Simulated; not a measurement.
Entries from a set of simulations; values are calculated unless marked as measured.

```
Os(0001) / 4.5 Å / 3 layers Pt(111) / 5.5 Å / Os(0001): current against voltage
1.0
     2.73410    0.00000    0.00000
    -1.36705    2.36780    0.00000
     0.00000    0.00000   76.17542
Os Pt
24 3
Direct
  0.33333 0.66667 0.09189
  0.66667 0.33333 0.12025
  0.33333 0.66667 0.14860
  0.66667 0.33333 0.17695
  0.33333 0.66667 0.20531
  0.66667 0.33333 0.23366
  0.33333 0.66667 0.26201
  0.66667 0.33333 0.29037
  0.33333 0.66667 0.31872
  0.66667 0.33333 0.34708
  0.33333 0.66667 0.37543
  0.66667 0.33333 0.40378
  0.66667 0.33333 0.59622
  0.33333 0.66667 0.62457
  0.66667 0.33333 0.65292
  0.33333 0.66667 0.68128
  0.66667 0.33333 0.70963
  0.33333 0.66667 0.73799
  0.66667 0.33333 0.76634
  0.33333 0.66667 0.79469
  0.66667 0.33333 0.82305
  0.33333 0.66667 0.85140
  0.66667 0.33333 0.87975
  0.33333 0.66667 0.90811
  0.00000 0.00000 0.46286
  0.33333 0.66667 0.49344
  0.66667 0.33333 0.52402
# method: plane-wave DFT, PBE, PAW files; density and current solved under bias between two reservoirs (Landauer), atoms on ideal sites; PAW set soft_1
# program: unnamed code
# settings of one run: cutoff 420 eV, 8×8×1 k-mesh, Fermi-Dirac occupations, smearing width 0.1 eV, lead face Os(0001), film Pt(111), film layers 3, gap left 4.5 Å, gap right 5.5 Å, PAW set soft 1
# cost: 2 runs, 12 min in all on 4 threads of AMD EPYC 9R14 (Zen 4), shared host (the runs of this entry)
# notes: The program’s warnings: xc potential rough in thin density. On every other k-point the current without the probe differs by up to 35 % (at 0.5 V), so the mesh isn’t converged. Spin-orbit coupling is left out, which matters for Os and Pt.
# conductance at 0 V, with the probe: 1.2e13 S/m²
# current density at 0.5 V, with the probe: 6.68e12 A/m²
# voltage drop at 0.5 V, with the probe: 0.488 V
```

[Logs are printed without paths, hosts, clocks, repeated set-up lines and the standing remarks that a program may print on its own settings, such as how far it seeks lower states.]

[Hosts, paths, dates, database ids (printed as entryN), source tags and the programs' standing remarks are cut or masked in the printed files.]
